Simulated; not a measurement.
# CO on Ag(111): change of the work function, part 4 of 5

How does CO on the fcc site change the work function of Ag(111) as the layer fills?

Plane-wave DFT, PBEsol, built-in PAW (the session's first sound run).

So far, work function, upper face (eV): step 2 (the clean slab) 4.57; step 3 (38 atoms, coverage 0.111 ML, cell 3x3) 4.71; step 4 (18 atoms, coverage 0.25 ML, cell 2x2) 4.92; step 5 (20 atoms, coverage 0.5 ML, cell 2x2) 5.24.

### 6. Adsorbate added, k-mesh 12×12×1, coverage 1 ML

System of this step: CO/Ag(111). The cell holds 6 atoms: 4 Ag, 1 C and 1 O. Its edges and angles: a = 2.892 Å, b = 2.892 Å, c = 27.559 Å, α = 90.0°, β = 90.0°, γ = 60.0°. Vacuum lies along c.

Another coverage, to see how the dipoles act on each other as their distance changes.

input.yaml reads:

```yaml
crystal:
  lattice:
    - [2.8920667351, 0.0, 0.0]
    - [1.4460333675, 2.504603262, 0.0]
    - [0.0, 0.0, 27.5587936353]
  atoms:
    - { symbol: Ag, position: [0.0, 0.0, 0.3265745271] }
    - { symbol: Ag, position: [0.3333333333, 0.3333333333, 0.4122590688] }
    - { symbol: Ag, position: [0.6666666667, 0.6666666667, 0.4953043347] }
    - { symbol: Ag, position: [0.0, 0.0, 0.5787992095] }
    - { symbol: C, position: [0.3333333333, 0.3333333333, 0.6313336449] }
    - { symbol: O, position: [0.3333333333, 0.3333333333, 0.6734254729] }
kpoints:
  mp_grid: { grid: [12, 12, 1] }
hamiltonian:
  xc: pbesol
scf:
  occupations: { method: fermi_dirac, width: 0.1 }
  convergence: { dr2_threshold: 1.0e-08 }
efield:
  axis: 3
  dipole_correction: true
  ramp_position: 0.97
  ramp_width: 0.06
relax:
  f_tol: 0.02
  max_steps: 60
  constraints: [{ sites: [0, 1] }]
output:
  bader: true
  write_potential: true
  write_density: true
  volumetric_format: npy
```

Command:

```sh
dft run input.yaml --threads 4 --pin off --max-ram 12288MiB --backend cpu --events-out ev --progress --plain --runs-dir out
```

Numbers of over 12 decimals in the logs are rounded to 6 here.

Output:

```text
[...]
Crystal: 6 atoms, lattice volume = 199.622 Å³
Basis set: ecut = 420 eV, 3885 PW (Γ), exchange–correlation on 40×40×384 points (8 copies of the dense FFT grid, shifted against one another)
Bands: 52, of which v1, the nominal top of the filled ones, is band 43 counted from 1 (42 counted from 0)
Symmetry: 6 space group operations
[...]
- { symbol: C, position: [0.333333, 0.333333, 0.639673] }
    - { symbol: O, position: [0.333333, 0.333333, 0.681685] }
--- Bader charges: 6 sites ---
  site symbol  charge [e]  shift [e]
     0     Ag     -0.0200     0.0000
     1     Ag      0.0112     0.0000
     2     Ag     -0.0229     0.0000
     3     Ag      0.2296     0.0025
     4      C      0.8493     0.0025
     5      O     -1.0472     0.0050
  estimated error of the sums over rays = 3.5e-4 e
[key lines of the parts left out:]
SCF converged after 7 iterations
Free energy (F): -30893.495679 eV
Fermi energy:    3.535424 eV
Dipole field:    D = -0.049537 V/Å  (p = -0.054648 e·Å, saw-weighted, corrected)
Work function:   Φ+ = 5.9172 eV   Φ− = 4.5520 eV
```

Wall time 31 s (4 threads of Arm Neoverse V1, shared host); peak memory 0.57 GiB.

Relaxation path:

```csv
step,energy less that of the first step (eV),largest force component (eV/Å)
1,0.0000,0.4994
2,-0.0351,0.5362
3,-0.0557,0.4243
4,-0.0584,0.5097
5,-0.0597,0.0091
```

The run keeps the 6 symmetry operations that it works with, so distortions that break them were not tested.

The atoms that moved most (Å):

```csv
atom,dx,dy,dz,length
C5,0.000,0.000,0.230,0.230
O6,0.000,0.000,0.228,0.228
Ag4,0.000,0.000,0.061,0.061
Ag3,0.000,0.000,0.023,0.023
```

Running mean over 2.361 Å of the planar mean; the ramp of the sawtooth is left out. Electron's electrostatic potential energy less the Fermi level against z:

z (Å), electron's electrostatic potential energy less the Fermi level (eV) and a bar from the least value:
```
        4       4.55 ###########################
        5       4.55 ###########################
        6       4.49 ###########################
        7       3.62 #########################
        8      -2.10 #############
        9      -5.67 #####
       10      -5.84 #####
       11      -5.90 #####
       12      -6.12 ####
       13      -6.14 ####
       14      -6.03 ####
       15      -6.45 ###
       16      -7.17 ##
       17      -8.04 
       18      -5.29 ######
       19      -0.68 ################
       20       3.81 #########################
       21       5.87 ##############################
       22       5.92 ##############################
       23       5.92 ##############################
       24       5.92 ##############################
```

The relaxation took 5 steps and lowered the energy by 0.060 eV; the largest force on the free atoms ends at 0.0091 eV/Å.

The covered face has 5.92 eV, +1.35 eV against the clean one; the bare back face has moved by -0.04 eV, a measure of how thin the slab is.

### 7. Work function against coverage

This step: plane-wave DFT, PBEsol, built-in PAW; work function against coverage.

The runs are now put side by side.

Numbers from this step:

- work function of the clean face: 4.566 eV
- largest change of the work function: 1.352 eV

Work function of the covered face against coverage:

```csv
coverage (adsorbates/nm²),work function of the covered face (eV)
0.00,4.57
1.53,4.71
3.45,4.92
6.90,5.24
13.81,5.92
```

The dipole per adsorbate comes from the change of the cell's dipole. Coverage, by row:

```csv
coverage (1/nm²),coverage (ML),work function (eV),change (eV),"dipole per adsorbate, positive end outwards (debye)",mean height of the added atoms over the highest substrate atom (Å)
1.534,0.1111,4.712,0.1465,-0.249,2.098
3.451,0.25,4.924,0.358,-0.278,2.095
6.903,0.5,5.239,0.6737,-0.255,2.137
13.81,1,5.917,1.352,-0.267,2.195
```

### 8. The 0.25 ML cell at another level of theory, cutoff 420 eV, functional LDA

This step: plane-wave DFT, LDA, built-in PAW.

System of this step: CO/Ag(111). The cell holds 18 atoms: 16 Ag, 1 C and 1 O. Cell: a = 5.784 Å, b = 5.784 Å, c = 27.559 Å, α = 90.0°, β = 90.0°, γ = 60.0°. Vacuum lies along c.

The geometry is kept and the functional is LDA.

input.yaml reads:

```yaml
crystal:
  lattice:
    - [5.7841334702, 1.0e-10, 0.0]
    - [2.892066735, 5.0092065241, 0.0]
    - [0.0, 0.0, 27.5587936353]
  atoms:
    - { symbol: Ag, position: [0.0, 0.0, 0.3265745271] }
    - { symbol: Ag, position: [0.1666666667, 0.1666666667, 0.4122590688] }
    - { symbol: Ag, position: [0.3324870856, 0.3324870856, 0.4951325274] }
    - { symbol: Ag, position: [-0.0021339717, -0.0021339717, 0.5808542013] }
    - { symbol: Ag, position: [0.0, 0.5, 0.3265745271] }
    - { symbol: Ag, position: [0.1666666667, 0.6666666667, 0.4122590688] }
    - { symbol: Ag, position: [0.3324870856, 0.8350258288, 0.4951325274] }
    - { symbol: Ag, position: [-0.0021339717, 0.5042679434, 0.5808542013] }
    - { symbol: Ag, position: [0.5, 0.0, 0.3265745271] }
    - { symbol: Ag, position: [0.6666666667, 0.1666666667, 0.4122590688] }
    - { symbol: Ag, position: [0.8350258288, 0.3324870856, 0.4951325274] }
    - { symbol: Ag, position: [0.5042679434, -0.0021339717, 0.5808542013] }
    - { symbol: Ag, position: [0.5, 0.5, 0.3265745271] }
    - { symbol: Ag, position: [0.6666666667, 0.6666666667, 0.4122590688] }
    - { symbol: Ag, position: [0.8333333333, 0.8333333333, 0.4973346378] }
    - { symbol: Ag, position: [0.5, 0.5, 0.5771948005] }
    - { symbol: C, position: [0.1666666667, 0.1666666667, 0.6357799078] }
    - { symbol: O, position: [0.1666666667, 0.1666666667, 0.67793917] }
kpoints:
  mp_grid: { grid: [6, 6, 1] }
hamiltonian:
  xc: lda
scf:
  occupations: { method: fermi_dirac, width: 0.1 }
  convergence: { dr2_threshold: 1.0e-08 }
efield:
  axis: 3
  dipole_correction: true
  ramp_position: 0.97
  ramp_width: 0.06
output:
  write_potential: true
  write_density: true
  volumetric_format: npy
```

Output:

```text
[...]
Crystal: 18 atoms, lattice volume = 798.486 Å³
Basis set: ecut = 420 eV, 15633 PW (Γ)
Bands: 189, of which v1, the nominal top of the filled ones, is band 157 counted from 1 (156 counted from 0)
Symmetry: 6 space group operations
[...]
k-points: 7 of 36 (time reversal used)
[...]
SCF iter   1: F=—  HF=-120122.548748 eV  |F-HF|=—  |Δ(HF+E_count)|=         —  Δρ=8.68e-3  dr2=1.09e0  ethr=1.77e-3  p=-0.162 e·Å  D=-3.66e-2 V/Å  ΔV_dip=1.01 eV  dr2_dipole=1.65e-1  V_vac-E_F(+/−)=5.75/4.74 eV  ⟨swp⟩=7.4  Hψ=5661  notcnv=0  defer=94
[...]
SCF iter  10: F=-120122.362405 eV  HF=-120122.362405 eV  |F-HF|=4.07e-10  |Δ(HF+E_count)|=   1.57e-8  Δρ=4.58e-7  dr2=1.59e-9  ethr=3.18e-12  p=-0.054 e·Å  D=-1.22e-2 V/Å  ΔV_dip=0.34 eV  dr2_dipole=1.60e-13  V_vac-E_F(+/−)=5.21/4.88 eV  ⟨swp⟩=17.1  Hψ=5532  notcnv=0
SCF 1 converged in 10 iterations: F = -120122.362405 eV  dr2 = 1.59e-9
[...]
SCF converged after 10 iterations
Free energy (F): -120122.362405 eV
[...]
Internal energy: -120122.174021 eV  (E = F + TS)
E sigma→0 (E₀):  -120122.268213 eV
Entropy (-TS):   -0.188384 eV (-10.466 meV/atom)
Fermi energy:    2.772350 eV
Dipole field:    D = -0.012196 V/Å  (p = -0.053816 e·Å, saw-weighted, corrected)
Work function:   Φ+ = 5.2119 eV   Φ− = 4.8758 eV
[...]
--- Band table (eV; the first three rows and the last of 7) ---
  k-point 0: bands = [... 153 lower, 2.6748, 2.6748, 2.8274, 3.2349, 3.3832, 3.3832, 3.8051, 3.8265, ... 28 higher]
  k-point 1: bands = [... 153 lower, 2.0035, 2.3771, 2.5065, 2.7466, 3.0880, 3.2271, 3.3472, 3.8878, ... 28 higher]
  k-point 2: bands = [... 153 lower, 1.2523, 2.2301, 2.3436, 2.4445, 2.9141, 2.9505, 3.6797, 3.9649, ... 28 higher]
  k-point 6: bands = [... 153 lower, 0.2673, 1.0312, 1.7412, 1.7755, 2.9009, 3.5102, 3.8139, 5.0594, ... 28 higher]
```

Wall time 46 s (4 threads); peak memory 3.2 GiB.

In the SCF lines HF is the Harris–Foulkes energy and dr2 the Hartree energy of the density residual, in eV; the loop may stop once dr2 is under the threshold and the program's other checks hold. Hψ counts applications of the Hamiltonian.

Numbers from this step:

- energy at zero smearing: -120122.2682 eV
- work function, upper face: 5.212 eV
- work function, lower face: 4.876 eV
- dipole along the normal: -0.05382 e·Å
- step between the vacuum levels: 0.3361 eV

The work function comes to 5.21 eV, +0.29 eV from the first level.

### 9. The 0.25 ML cell at another level of theory, cutoff 420 eV, functional revpbe

This step: plane-wave DFT, revPBE, built-in PAW.

The geometry is kept and the functional is revPBE.

input.yaml, as its differences from that of step 8:

```diff
@@ -27,3 +27,3 @@
 hamiltonian:
-  xc: lda
+  xc: revpbe
 scf:
```

Output:

```text
[...]
Crystal: 18 atoms, lattice volume = 798.486 Å³
Basis set: ecut = 420 eV, 15633 PW (Γ)
Bands: 189, of which v1, the nominal top of the filled ones, is band 157 counted from 1 (156 counted from 0)
Symmetry: 6 space group operations
[...]
k-points: 7 of 36 (time reversal used)
[...]
SCF iter   1: F=—  HF=-122356.176032 eV  |F-HF|=—  |Δ(HF+E_count)|=         —  Δρ=4.36e-3  dr2=6.04e-1  ethr=1.77e-3  p=-0.162 e·Å  D=-3.66e-2 V/Å  ΔV_dip=1.01 eV  dr2_dipole=9.04e-2  V_vac-E_F(+/−)=5.27/4.26 eV  ⟨swp⟩=7.1  Hψ=5259  notcnv=0  defer=89
[...]
SCF iter  10: F=-122356.141580 eV  HF=-122356.141580 eV  |F-HF|=6.75e-9  |Δ(HF+E_count)|=   1.06e-7  Δρ=3.66e-7  dr2=1.42e-9  ethr=3.18e-12  p=-0.064 e·Å  D=-1.44e-2 V/Å  ΔV_dip=0.40 eV  dr2_dipole=3.30e-10  V_vac-E_F(+/−)=4.68/4.28 eV  ⟨swp⟩=5.0  Hψ=3651  notcnv=0
SCF 1 converged in 10 iterations: F = -122356.141580 eV  dr2 = 1.42e-9
[...]
SCF converged after 10 iterations
Free energy (F): -122356.141580 eV
[...]
Internal energy: -122355.955477 eV  (E = F + TS)
E sigma→0 (E₀):  -122356.048529 eV
Entropy (-TS):   -0.186102 eV (-10.339 meV/atom)
Fermi energy:    3.332182 eV
Dipole field:    D = -0.014452 V/Å  (p = -0.063773 e·Å, saw-weighted, corrected)
Work function:   Φ+ = 4.6792 eV   Φ− = 4.2810 eV
[...]
--- Band table (eV; the first three rows and the last of 7) ---
  k-point 0: bands = [... 153 lower, 3.2392, 3.2392, 3.3917, 3.8078, 3.9357, 3.9357, 4.3779, 4.3926, ... 28 higher]
  k-point 1: bands = [... 153 lower, 2.5793, 2.9403, 3.0634, 3.3034, 3.6504, 3.7923, 3.9222, 4.4482, ... 28 higher]
  k-point 2: bands = [... 153 lower, 1.7722, 2.7964, 2.8904, 2.9943, 3.4712, 3.5141, 4.2323, 4.5198, ... 28 higher]
  k-point 6: bands = [... 153 lower, 0.7904, 1.5441, 2.2970, 2.3300, 3.4372, 4.0688, 4.3743, 5.6166, ... 28 higher]
```

The job ended after 47 s (4 threads; peak memory 3.2 GiB; 3.1 min of CPU time).

This step gave:

```yaml
energy_at_zero_smearing: -122356.0485 eV
work_function_upper_face: 4.679 eV
work_function_lower_face: 4.281 eV
dipole_along_the_normal: -0.06377 e·Å
step_between_the_vacuum_levels: 0.3983 eV
```

The work function comes to 4.68 eV, -0.24 eV from the first level.

### 10. The 0.25 ML cell at another level of theory, cutoff 500 eV, functional r2SCAN

This step: plane-wave DFT, r2SCAN, built-in PAW.

The geometry is kept and the functional is r2SCAN; other changes against the main runs: cutoff 420 → 500.

input.yaml, as its differences from that of step 9:

```diff
@@ -27,3 +27,3 @@
 hamiltonian:
-  xc: revpbe
+  xc: r2scan
 scf:
```

Output:

```text
[...]
Crystal: 18 atoms, lattice volume = 798.486 Å³
Basis set: ecut = 500 eV, 20297 PW (Γ), exchange–correlation on 180×180×864 points (64 copies of the dense FFT grid, shifted against one another)
Bands: 189, of which v1, the nominal top of the filled ones, is band 157 counted from 1 (156 counted from 0)
Symmetry: 6 space group operations
[...]
k-point 0: bands = [... 153 lower, 3.1680, 3.1680, 3.3139, 3.7127, 3.8363, 3.8363, 4.2999, 4.3037, ... 28 higher]
  k-point 1: bands = [... 153 lower, 2.4271, 2.7946, 2.9357, 3.1791, 3.5406, 3.6971, 3.8321, 4.3821, ... 28 higher]
  k-point 2: bands = [... 153 lower, 1.5230, 2.6310, 2.7133, 2.8220, 3.3384, 3.3718, 4.1275, 4.4421, ... 28 higher]
  k-point 6: bands = [... 153 lower, 0.4930, 1.2708, 2.0867, 2.1256, 3.2729, 3.9629, 4.2679, 5.5766, ... 28 higher]
[key lines of the parts left out:]
SCF converged after 14 iterations
Free energy (F): -122478.233306 eV
Fermi energy:    3.196800 eV
Dipole field:    D = -0.015001 V/Å  (p = -0.066196 e·Å, saw-weighted, corrected)
Work function:   Φ+ = 4.8286 eV   Φ− = 4.4151 eV
```

It took 2 min on 4 threads; peak memory 5.2 GiB.

The work function comes to 4.83 eV, -0.10 eV from the first level.

### 11. The 0.25 ML cell at another level of theory, cutoff 1380 eV, functional PBE

This step: plane-wave DFT, PBE, JTH PAW.

The geometry is kept and the functional is PBE; other changes against the main runs: JTH PAW files and cutoff 420 → 1380.

input.yaml, as its differences from that of step 10:

```diff
@@ -27,3 +27,4 @@
 hamiltonian:
-  xc: r2scan
+  xc: pbe
+  pseudopotentials: { kind: paw, source: jth }
 scf:
```

Output:

```text
[...]
k-point 0: bands = [... 89 lower, 1.7540, 1.7540, 1.9017, 2.3105, 2.4416, 2.4416, 2.8860, 2.8973, ... 15 higher]
  k-point 1: bands = [... 89 lower, 1.0826, 1.4453, 1.5722, 1.8107, 2.1561, 2.2961, 2.4292, 2.9560, ... 15 higher]
  k-point 2: bands = [... 89 lower, 0.2817, 1.2994, 1.3952, 1.4982, 1.9751, 2.0166, 2.7377, 3.0247, ... 15 higher]
  k-point 6: bands = [... 89 lower, -0.7008, 0.0523, 0.8005, 0.8318, 1.9442, 2.5710, 2.8718, 4.1189, ... 15 higher]
[key lines of the parts left out:]
SCF converged after 12 iterations
Free energy (F): -78170.525465 eV
Fermi energy:    1.836567 eV
Dipole field:    D = -0.014209 V/Å  (p = -0.062699 e·Å, saw-weighted, corrected)
Work function:   Φ+ = 4.8410 eV   Φ− = 4.4494 eV
```

Wall time 3.1 min (4 threads); peak memory 9.5 GiB; 12 min of CPU time.

The work function comes to 4.84 eV, -0.08 eV from the first level.

### 12. The series together

Times are for 4 threads of Arm Neoverse V1, shared host. The series side by side:

```csv
no.,functional,"work function, upper face (eV)",dipole along the normal (e·Å),time,memory (GiB)
1,lda,5.212,-0.05382,46 s,3.2
2,revpbe,4.679,-0.06377,47 s,3.2
3,r2scan,4.829,-0.06620,2 min,5.2
4,pbe,4.841,-0.06270,3.1 min,9.5
```

(Part 4 of 5 ends here.)

[Logs are printed without paths, hosts, clocks, repeated set-up lines and the standing remarks that a program may print on its own settings, such as how far it seeks lower states.]

[Hosts, paths, dates, database ids (printed as entryN), source tags and the programs' standing remarks are cut or masked in the printed files.]

[Maps of the electrostatic potential energy from the program leave out the sawtooth potential of an applied field or a dipole correction, so their vacuum need not be flat; planar profiles and work functions include it.]
